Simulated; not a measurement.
# linear Sc chain: one chain at several levels of theory, part 2 of 4

How many channels does the linear Sc chain carry, and how sure is the answer?

DFT PBE, plane waves, PAW; relaxation of a chain's period (the session's first sound run).

So far. Step 2 (Relaxation of atoms and period, level PBE, cutoff 420 …): The cell's length comes to 2.942 Å with an absolute moment of 1.72 μB a cell.

## 3. Bands of the perfect wire, level PBE, cutoff 420 eV

This step: DFT PBE, plane waves, PAW; channels and complex bands of a perfect chain.

At the relaxed period the Bloch states of the perfect chain are found at each energy: those that move forward count the open channels, and those that decay describe how a disturbance dies away inside the wire itself. An energy step of 0.035 eV is under the 0.039 eV that the program asks for its thermal average at 300 K.

File input.yaml:

```yaml
crystal:
  lattice:
    - [7.5, 0.0, 0.0]
    - [0.0, 7.5, 0.0]
    - [0.0, 0.0, 2.9422965254]
  atoms:
    - { symbol: Sc, position: [0.5, 0.5, 0.0], spin: 1.06 }
magnetization:
  spin_polarized: true
kpoints:
  mp_grid: { grid: [1, 1, 28] }
  band_path: { path: ["Γ", Z], npoints: 60 }
scf:
  occupations: { method: fermi_dirac, width: 0.05 }
hamiltonian:
  xc: pbe
output:
  transmission:
    e_range: [-2, 2]
    de: 0.035
    kmesh: [1, 1]
    reduced_basis: true
    leads: [[0, 0]]
  dos: { projected: true, e_range: [-6, 4] }
  write_potential: true
  write_density: true
  volumetric_format: npy
  elf: true
```

Run with:

```console
> dft run input.yaml --threads 4 --pin off --max-ram 8192MiB --backend cpu --events-out ev --progress --plain --runs-dir out
```

Numbers of over 12 decimals in the logs are rounded to 6 here.

What it wrote:

```text
Warning: where an SCF of this run starts from atoms to list the orders of its open shells, Sc (site 0, from 0) starts with 1.00 μB on its 3d shell, in the place of the 1.06 μB that the deck gives it: its open shells can hold no more by Hund's first rule. To start from spheres of the given moment, type scf.initial_density.shell_occupations: []
[...]
Crystal: 1 atoms, lattice volume = 165.504 Å³
Basis set: ecut = 420 eV, 3265 PW (Γ)
Bands: 11, of which v1, the nominal top of the filled ones, is band 6 counted from 1 (5 counted from 0)
Symmetry: 16 space group operations
[...]
k-points: 15 of 28
[...]
Starting moments: Σ|m| = 1.06 μB on 1 of 1 site
[...]
SCF iter   1: F=—  HF=-2132.770536 eV  |F-HF|=—  |Δ(HF+E_count)|=         —  Δρ=1.32e-2 (↑1.32e-2 ↓8.43e-3)  dr2=1.30e0  dr2_m=3.54e-2  M=1.090 μB ∫|m|=1.090 μB  β_m=0.30  ethr=3.10e-3  ⟨swp⟩=4.3  Hψ=1849  notcnv=0
[...]
SCF iter  11: F=-2132.949181 eV  HF=-2132.949181 eV  |F-HF|=1.22e-9  |Δ(HF+E_count)|=   2.68e-8  Δρ=9.59e-7 (↑9.59e-7 ↓2.65e-7)  dr2=2.66e-9  dr2_m=2.78e-10  M=1.763 μB ∫|m|=1.763 μB  ethr=3.29e-10  ⟨swp⟩=1.4  Hψ=1009  notcnv=0
SCF 1 converged in 11 iterations: F = -2132.949181 eV  dr2 = 2.66e-9
[...]
the search or the solves at the SCF's close seem to have found levels that the self-consistency loop had missed (the run counts 1). By its estimate they hold under 1e-12 electrons; where the run keeps them, the occupations were computed again with them
transmission: 8 of 48 steps passed
transmission: 12 of 48 steps passed
[...]
transmission: 48 of 48 steps passed
WARN: The input density's exchange-correlation potential varies sharply where the density is thin. Do not read a vacuum level from v_tot or v_xc, or from such a field of the output density. On a cell that repeats whose density bears no net charge and no dipole along the vacuum's axis use v_es (v_loc + v_h of the components); under efield.dipole_correction with no amplitude use v_es + v_field, which holds any external [...]
NSCF: frozen V_eff on 61 k-points
SCF converged after 11 iterations
Magnetization: 1.7628 μB (6.3814 up, 4.6186 down)
Absolute magnetization: 1.7628 μB (∫|ρ↑−ρ↓|, with the PAW one-centre terms)
[...]
Per-site moments (μB) at R_I (Å): [(1.071732, 1.213697)]
Free energy (F): -2132.949181 eV
[...]
Internal energy: -2132.925833 eV  (E = F + TS)
E sigma→0 (E₀):  -2132.937507 eV
Entropy (-TS):   -0.023347 eV (-23.347 meV/atom)
Fermi energy:    -0.928846 eV
[...]
--- Band table (eV; the first three rows and the last of 30) ---
  k-point 0 ↑: bands = [... 2 lower, -30.5292, -29.9833, -4.0200, -1.4611, -0.9362, -0.7538, -0.1984, -0.1984, ... 1 higher]
  k-point 1 ↑: bands = [... 2 lower, -30.5284, -29.9902, -3.9868, -1.4393, -0.9262, -0.7448, -0.2279, -0.2279, ... 1 higher]
  k-point 2 ↑: bands = [... 2 lower, -30.5262, -30.0107, -3.8882, -1.3742, -0.8968, -0.7184, -0.3113, -0.3113, ... 1 higher]
  k-point 14 ↓: bands = [... 2 lower, -29.7112, -29.2387, -0.5523, -0.5523, 0.5830, 0.6212, 0.7458, 1.4856, ... 1 higher]
--- Transmission ---
  basis      : 497 plane waves across, 4 finite elements along
  points     : 1, standing for a mesh of 1 x 1
  filling    : by the input's occupations and mesh, since the crystals that have channels conduct as metals do. If one of these is a semiconductor, that mesh has misplaced its level
  energies   : 115 from -2.000000 to 1.990000 eV about the Fermi level, 0.035000 eV apart; the leads are filled to 0.000000 eV, and channels, transmission and decay are at -0.005000 eV
  crystal 0  : Sc1, at the sites [0, 0], period 2.9423 Å: whole cells are its period
    offset         : up to 0.0000 Å between an atom of the period and one for which it stands
    filled         : 2.0 meV under the level at which it is neutral
    channels       : 5.000000e0 up, 1.000000e0 down
    conductance    : 3.8375e14 S/m² at 300 K; may be off by some 0.0 % by where its bands' edges are placed, 0.3 % from the distance to neutral
```

The job ended after 17 s (4 threads of Arm Neoverse V2, shared host; peak memory 0.49 GiB; 59 s of CPU time).

In the SCF lines HF is the Harris–Foulkes energy and dr2 the Hartree energy of the density residual, in eV; the loop may stop once dr2 is under the threshold and the program's other checks hold. Hψ counts applications of the Hamiltonian.

Numbers from this step:

* energy at zero smearing: -2132.9375 eV
* total moment: 1.763 μB
* absolute moment: 1.763 μB
* channels at the energy nearest the Fermi level, spin up: 5
* channels at the energy nearest the Fermi level, spin down: 1
* conductance of the lead as this run defines it: 2.786 G₀
* band gap: 0 eV

Table of open channels of the lead by energy, zero at the Fermi level:

| energy (eV) | spin up | spin down |
| --- | --- | --- |
| -2.000 | 1 | 1 |
| -1.895 | 1 | 1 |
| -1.790 | 1 | 1 |
| -1.685 | 1 | 1 |
| -1.615 | 1 | 1 |
| -1.510 | 1 | 1 |
| -1.405 | 1 | 1 |
| -1.300 | 1 | 1 |
| -1.195 | 1 | 1 |
| -1.090 | 1 | 1 |
| -0.985 | 1 | 1 |
| -0.915 | 1 | 1 |
| -0.810 | 3 | 1 |
| -0.705 | 3 | 1 |
| -0.600 | 3 | 1 |
| -0.495 | 4 | 1 |
| -0.390 | 4 | 1 |
| -0.285 | 4 | 1 |
| -0.215 | 4 | 1 |
| -0.110 | 4 | 1 |
| -0.005 | 5 | 1 |
| 0.100 | 5 | 1 |
| 0.205 | 6 | 1 |
| 0.310 | 6 | 2 |
| 0.415 | 6 | 4 |
| 0.485 | 6 | 4 |
| 0.590 | 6 | 4 |
| 0.695 | 6 | 5 |
| 0.800 | 4 | 6 |
| 0.905 | 3 | 6 |
| 1.010 | 2 | 6 |
| 1.115 | 1 | 6 |
| 1.185 | 1 | 6 |
| 1.290 | 2 | 6 |
| 1.395 | 0 | 6 |
| 1.500 | 0 | 4 |
| 1.605 | 0 | 2 |
| 1.710 | 0 | 1 |
| 1.815 | 0 | 1 |
| 1.885 | 2 | 1 |

Spin up; the slowest values at each energy, most degenerate partners merged, listed up to 1.5 1/Å. Table of Im kz of the slowest decaying states by energy, zero at the Fermi level:

| energy (eV) | decay 1 (Å⁻¹) | decay 2 (Å⁻¹) | decay 3 (Å⁻¹) | decay 4 (Å⁻¹) |
| --- | --- | --- | --- | --- |
| -2.0000 | 0.592 | 0.612 | 0.911 | 0.987 |
| -1.7550 | 0.528 | 0.560 | 0.864 | 0.941 |
| -1.5100 | 0.452 | 0.502 | 0.812 | 0.891 |
| -1.2650 | 0.354 | 0.436 | 0.754 | 0.836 |
| -0.9850 | 0.173 | 0.344 | 0.678 | 0.764 |
| -0.7400 | 0.234 | 0.599 | 0.692 | 0.874 |
| -0.4950 | 0.501 | 0.606 | 0.835 | 0.993 |
| -0.2500 | 0.363 | 0.495 | 0.794 | 0.957 |
| -0.0050 | 0.332 | 0.752 | 0.920 | 1.12 |
| 0.2400 | 0.707 | 0.881 | 1.08 | 1.22 |
| 0.4850 | 0.659 | 0.840 | 1.04 | 1.19 |
| 0.7650 | 0.0813 | 0.602 | 0.790 | 0.993 |
| 1.0100 | 0.161 | 0.214 | 0.269 | 0.551 |
| 1.2550 | 0.260 | 0.370 | 0.413 | 0.504 |
| 1.5000 | 0.100 | 0.249 | 0.476 | 0.478 |
| 1.7450 | 0.158 | 0.175 | 0.473 | 0.553 |

Spin down; the slowest values at each energy, most degenerate partners merged, listed up to 1.5 1/Å. Im kz of the slowest decaying states against energy, zero at the Fermi level:

| energy (eV) | decay 1 (Å⁻¹) | decay 2 (Å⁻¹) | decay 3 (Å⁻¹) | decay 4 (Å⁻¹) |
| --- | --- | --- | --- | --- |
| -2.000 | 0.732 | 0.852 | 1.01 | 1.09 |
| -1.790 | 0.698 | 0.820 | 0.981 | 1.06 |
| -1.615 | 0.668 | 0.792 | 0.952 | 1.03 |
| -1.405 | 0.630 | 0.756 | 0.916 | 0.992 |
| -1.195 | 0.590 | 0.717 | 0.877 | 0.953 |
| -0.985 | 0.547 | 0.675 | 0.836 | 0.911 |
| -0.810 | 0.508 | 0.636 | 0.798 | 0.873 |
| -0.600 | 0.458 | 0.584 | 0.750 | 0.824 |
| -0.390 | 0.401 | 0.525 | 0.696 | 0.770 |
| -0.215 | 0.347 | 0.467 | 0.645 | 0.719 |
| -0.005 | 0.267 | 0.381 | 0.575 | 0.650 |
| 0.205 | 0.146 | 0.261 | 0.489 | 0.566 |
| 0.415 | 0.375 | 0.459 | 0.718 | 0.898 |
| 0.590 | 0.225 | 0.331 | 0.679 | 0.870 |
| 0.800 | 0.627 | 0.834 | 1.06 | 1.18 |
| 1.010 | 0.566 | 0.797 | 1.03 | 1.16 |
| 1.185 | 0.502 | 0.764 | 0.994 | 1.14 |
| 1.395 | 0.367 | 0.722 | 0.954 | 1.12 |
| 1.605 | 0.165 | 0.224 | 0.335 | 0.678 |
| 1.815 | 0.0733 | 0.347 | 0.363 | 0.386 |

Electronic bands along the path, in eV, zero at the Fermi level:

| point | up 6 | up 7 | up 8 | up 9 | down 5 | down 6 | down 7 | down 8 |
| --- | --- | --- | --- | --- | --- | --- | --- | --- |
| Γ | -0.53 | -0.01 | 0.18 | 0.73 | -2.03 | 0.29 | 0.68 | 0.76 |
| halfway | -0.20 | -0.20 | 0.41 | 0.45 | -0.67 | 0.95 | 0.95 | 1.10 |
| Z | -0.90 | 0.85 | 0.96 | 1.07 | 0.38 | 0.38 | 1.51 | 1.55 |

Spin density in the ca plane at fractional y = 0.500, with atoms of Sc within 0.2 Å of it.

Ten even steps from '0' (0.00 e/Å³) to '9' (0.68 e/Å³), each cell a mean:
```
000000000000000
000000000000000
000000000000000
000000000000000
000000000000000
000000000000000
000000000000000
000000000000000
000000000000000
112211100111221
555421111112455
997521111112579
776421111112467
233211100111233
001110000001110
000000000000000
000000000000000
000000000000000
000000000000000
000000000000000
000000000000000
000000000000000
000000000000000
000000000000000
```
Columns run along c (2.9 Å), rows up along a (7.5 Å). Atoms in or near the plane, at fractional coordinates: Sc at (0.00, 0.50).

Valence density in the ca plane at fractional y = 0.500, with atoms of Sc within 0.2 Å of it. It is the smooth field of the valence electrons, not physical close to the nuclei.

Ten steps, logarithmic in the rise over the least value, from '_' (0.0 e/Å³) to '@' (7.4 e/Å³), each cell a mean:
```
______________________________
______________________________
______________________________
______________________________
______________________________
______________________________
______________________________
..............................
------::::............::::----
####**++--::::::::::::--++**##
@@@@%%##++--::::::::--++##%%@@
@@@@@@%%**==--::::--==**%%@@@@
@@@@@@##++--::::::::--++##@@@@
%%%%##**==--::::::::--==**##%%
++====--::::::....::::::--====
::::........................::
________................______
______________________________
______________________________
______________________________
______________________________
______________________________
______________________________
______________________________
```
Columns run along c (2.9 Å), rows up along a (7.5 Å). Atoms in or near the plane, at fractional coordinates: Sc at (0.00, 0.50).

Electrostatic potential energy in the ca plane at fractional y = 0.500, with atoms of Sc within 0.2 Å of it. With pseudopotentials it is smooth inside the atoms' cores, unlike the true potential.

Values in eV, 24 rows by 15 columns, each cell a mean:
```
  2   2   2   2   2   2   2   2   2   2   2   2   2   2   2
  2   2   2   2   2   2   2   2   2   2   2   2   2   2   2
  2   2   2   2   2   2   2   2   2   2   2   2   2   2   2
  2   2   2   2   2   2   2   2   2   2   2   2   2   2   2
  1   1   1   2   2   2   2   2   2   2   2   2   2   1   1
  0   0   1   1   1   1   2   2   2   2   1   1   1   1   0
 -1  -1  -1   0   0   1   1   1   1   1   1   0   0  -1  -1
 -5  -5  -4  -3  -2  -1   0   1   1   0  -1  -2  -3  -4  -5
-15 -14 -11  -8  -5  -3  -1   0   0  -1  -3  -5  -8 -11 -14
-34 -31 -25 -17 -11  -6  -3  -2  -2  -3  -6 -11 -17 -25 -31
-58 -57 -48 -31 -18 -10  -5  -3  -3  -5 -10 -18 -31 -48 -57
-60 -60 -60 -40 -23 -12  -6  -4  -4  -6 -12 -23 -40 -60 -60
-60 -60 -55 -35 -20 -11  -5  -3  -3  -5 -11 -20 -35 -55 -60
-45 -43 -33 -22 -14  -7  -4  -2  -2  -4  -7 -14 -22 -33 -43
-20 -19 -15 -11  -7  -4  -2  -1  -1  -2  -4  -7 -11 -15 -19
 -8  -7  -6  -4  -3  -1   0   0   0   0  -1  -3  -4  -6  -7
 -3  -3  -2  -1   0   0   1   1   1   1   0   0  -1  -2  -3
  0   0   0   0   1   1   1   2   2   1   1   1   0   0   0
  1   1   1   1   1   2   2   2   2   2   2   1   1   1   1
  2   2   2   2   2   2   2   2   2   2   2   2   2   2   2
  2   2   2   2   2   2   2   2   2   2   2   2   2   2   2
  2   2   2   2   2   2   2   2   2   2   2   2   2   2   2
  2   2   2   2   2   2   2   2   2   2   2   2   2   2   2
  2   2   2   2   2   2   2   2   2   2   2   2   2   2   2
```
Columns run along c (2.9 Å; values clipped at the 3rd and 97th percentile), rows up along a (7.5 Å). Atoms in or near the plane, at fractional coordinates: Sc at (0.00, 0.50).

By hand: the program gives 3.8375 × 10^14 S/m² over the cell's cross-section of 56.25 Å² = 5.625 × 10^-19 m², so one cell conducts 2.159 × 10^-4 S. Divided by G0 = 2e²/h = 7.748 × 10^-5 S this is 2.79 G0, a resistance of 4.63 kΩ.

At the computed energy nearest the Fermi level there are 5 spin-up and 1 spin-down channels, and the thermal average gives 2.79 G₀.

## 4. The relaxed wire

This step: DFT LDA, plane waves, PAW; relaxation of a chain's period.

The relaxation is repeated under another functional. LDA has no gradient terms and tends to overbind, so it marks the short end of the likely bond lengths.

input.yaml, the sections that differ from step 3:

```yaml
crystal:
  lattice:
    - [7.5, 0.0, 0.0]
    - [0.0, 7.5, 0.0]
    - [0.0, 0.0, 3.162]
  atoms:
    - { symbol: Sc, position: [0.5, 0.5, 0.0], spin: 1.0 }
kpoints:
  mp_grid: { grid: [1, 1, 26] }
hamiltonian:
  xc: lda
relax:
  cell: { fix: [a, b, alpha, beta, gamma] }
  max_steps: 60
# magnetization, scf: as in step 3
# output: removed
```

What it wrote:

```text
[...]
Crystal: 1 atoms, lattice volume = 177.862 Å³
Basis set: ecut = 420 eV, 3507 PW (Γ)
Bands: 10, of which v1, the nominal top of the filled ones, is band 6 counted from 1 (5 counted from 0)
Symmetry: 16 space group operations
[...]
k-points: 14 of 26
[...]
Starting moments: Σ|m| = 1 μB on 1 of 1 site
[...]
-0.457300       0.000000       0.000000
        0.000000      -0.457300       0.000000
        0.000000       0.000000      -0.031938
  P = ⅓ Tr σ = -0.3155 GPa (-3.155 kbar)
--- Relaxed structure (5 steps of the walk, 5 accepted, 1 SCFs on fresh bases) ---
[...]
cell:  # Å, volume = 158.9031 Å³
    - [7.5, 0.0, 0.0]
    - [0.0, 7.5, 0.0]
    - [0.0, 0.0, 2.824943]
  atoms:
    - { symbol: Sc, position: [0.5, 0.5, 0.0] }
[key lines of the parts left out:]
SCF converged after 6 iterations
Magnetization: 1.7871 μB (6.3936 up, 4.6064 down)
Free energy (F): -2085.799553 eV
Fermi energy:    -1.079792 eV
```

Elapsed: 5.2 s, on 4 threads; peak memory 0.41 GiB.

Relaxation path:

| step | energy less that of the first step (eV) | largest force component (eV/Å) | pressure (GPa) | volume (Å³) |
| --- | --- | --- | --- | --- |
| 1 | 0.0000 | 0.0000 | -0.88 | 177.86 |
| 2 | -0.0507 | 0.0000 | -0.75 | 172.70 |
| 3 | -0.1044 | 0.0000 | -0.50 | 163.98 |
| 4 | -0.1138 | 0.0000 | -0.25 | 157.41 |
| 5 | -0.1144 | 0.0000 | -0.32 | 158.90 |
| 6* | -0.1143 | 0.0000 | -0.32 | 158.90 |

Relaxation steps marked * repeat the geometry before them on a plane-wave basis chosen anew for their cell, so energy and pressure can jump there.

| cell as run | before | after | change |
| --- | --- | --- | --- |
| c (Å) | 3.162 | 2.825 | -10.7 % |

The relaxed structure:

```xyz
1
Lattice="7.5000 0.0000 0.0000 0.0000 7.5000 0.0000 0.0000 0.0000 2.8249" Properties=species:S:1:pos:R:3
Sc    3.7500    3.7500    0.0000
```

The cell's length comes to 2.825 Å, -4.0 % against the first run, with an absolute moment of 1.79 μB a cell.

## 5. The wire at its relaxed period, level LDA, cutoff 420 eV

This step: DFT LDA, plane waves, PAW; channels and complex bands of a perfect chain.

The channels are counted again under LDA, at the period that it gave.

input.yaml, the sections that differ from step 4:

```yaml
crystal:
  lattice:
    - [7.5, 0.0, 0.0]
    - [0.0, 7.5, 0.0]
    - [0.0, 0.0, 2.824943311]
  atoms:
    - { symbol: Sc, position: [0.5, 0.5, 0.0], spin: 1.07 }
kpoints:
  mp_grid: { grid: [1, 1, 29] }
  band_path: { path: ["Γ", Z], npoints: 60 }
output:
  transmission:
    e_range: [-2, 2]
    de: 0.035
    kmesh: [1, 1]
    reduced_basis: true
    leads: [[0, 0]]
  dos: { projected: true, e_range: [-6, 4] }
# magnetization, scf, hamiltonian: as in step 4
# relax: removed
```

What it wrote:

```text
[...]
Crystal: 1 atoms, lattice volume = 158.903 Å³
Basis set: ecut = 420 eV, 3129 PW (Γ)
Bands: 11, of which v1, the nominal top of the filled ones, is band 6 counted from 1 (5 counted from 0)
Symmetry: 16 space group operations
[...]
k-points: 15 of 29
[...]
Starting moments: Σ|m| = 1.07 μB on 1 of 1 site
[...]
--- Transmission ---
  basis      : 497 plane waves across, 4 finite elements along
  points     : 1, standing for a mesh of 1 x 1
[...]
crystal 0  : Sc1, at the sites [0, 0], period 2.8249 Å: whole cells are its period
[...]
filled         : 0.5 meV under the level at which it is neutral
    channels       : 5.000000e0 up, 1.000000e0 down
[...]
[key lines of the parts left out:]
SCF converged after 19 iterations
Magnetization: 1.7815 μB (6.3908 up, 4.6092 down)
Free energy (F): -2085.799780 eV
Fermi energy:    -1.072758 eV
```

The job ended after 15 s (4 threads; peak memory 0.44 GiB).

At the computed energy nearest the Fermi level there are 5 spin-up and 1 spin-down channels, and the thermal average gives 2.96 G₀.

## 6. Relaxing the period, cutoff 500 eV

This step: DFT r2SCAN, plane waves, PAW; relaxation of a chain's period.

The relaxation is repeated under another functional. r2SCAN also reads the kinetic-energy density; it often gives larger moments and wider gaps than PBE, at a higher cost. Against the first PBE run of this kind, the cutoff is 500 eV against 420.

input.yaml, the sections that differ from step 5:

```yaml
crystal:
  lattice:
    - [7.5, 0.0, 0.0]
    - [0.0, 7.5, 0.0]
    - [0.0, 0.0, 3.162]
  atoms:
    - { symbol: Sc, position: [0.5, 0.5, 0.0], spin: 1.0 }
kpoints:
  mp_grid: { grid: [1, 1, 26] }
hamiltonian:
  xc: r2scan
relax:
  cell: { fix: [a, b, alpha, beta, gamma] }
  max_steps: 60
# magnetization, scf: as in step 5
# output: removed
```

What it wrote:

```text
[...]
Crystal: 1 atoms, lattice volume = 177.862 Å³
Basis set: ecut = 500 eV, 4515 PW (Γ), exchange–correlation on 240×240×96 points (64 copies of the dense FFT grid, shifted against one another)
Bands: 10, of which v1, the nominal top of the filled ones, is band 6 counted from 1 (5 counted from 0)
Symmetry: 16 space group operations
[...]
-0.445585       0.000000       0.000000
        0.000000      -0.445585       0.000000
        0.000000       0.000000      -0.002580
  P = ⅓ Tr σ = -0.2979 GPa (-2.979 kbar)
--- Relaxed structure (7 steps of the walk, 6 accepted, 1 SCFs on fresh bases) ---
[...]
cell:  # Å, volume = 165.4353 Å³
    - [7.5, 0.0, 0.0]
    - [0.0, 7.5, 0.0]
    - [0.0, 0.0, 2.941073]
  atoms:
    - { symbol: Sc, position: [0.5, 0.5, 0.0] }
[key lines of the parts left out:]
SCF converged after 8 iterations
Magnetization: 1.8420 μB (6.4210 up, 4.5790 down)
Free energy (F): -2137.646094 eV
Fermi energy:    -0.977985 eV
```

Wall time 30 s (4 threads); peak memory 0.82 GiB.

Relaxation path:

| step | energy less that of the first step (eV) | largest force component (eV/Å) | pressure (GPa) | volume (Å³) |
| --- | --- | --- | --- | --- |
| 1 | 0.0000 | 0.0000 | -0.39 | 177.86 |
| 2 | -0.0036 | 0.0000 | -0.35 | 176.47 |
| 3 | -0.0101 | 0.0000 | -0.37 | 172.69 |
| 4 | -0.0245 | 0.0000 | -0.23 | 164.02 |
| 5 | -0.0235 | 0.0000 | -0.38 | 167.44 |
| 6 | -0.0253 | 0.0000 | -0.27 | 164.96 |
| 7 | -0.0254 | 0.0000 | -0.30 | 165.44 |
| 8* | -0.0248 | 0.0000 | -0.30 | 165.44 |

Relaxation steps marked * repeat the geometry before them on a plane-wave basis chosen anew for their cell, so energy and pressure can jump there. Relaxation step 5 was tried and not accepted.

| cell as run | before | after | change |
| --- | --- | --- | --- |
| c (Å) | 3.162 | 2.941 | -7.0 % |

Final coordinates:

```xyz
1
Lattice="7.5000 0.0000 0.0000 0.0000 7.5000 0.0000 0.0000 0.0000 2.9411" Properties=species:S:1:pos:R:3
Sc    3.7500    3.7500    0.0000
```

The cell's length comes to 2.941 Å, -0.0 % against the first run, with an absolute moment of 1.84 μB a cell.

(Part 2 of 4 ends here.)

[Logs are printed without paths, hosts, clocks, repeated set-up lines and the standing remarks that a program may print on its own settings, such as how far it seeks lower states.]

[Hosts, paths, dates, database ids (printed as entryN), source tags and the programs' standing remarks are cut or masked in the printed files.]
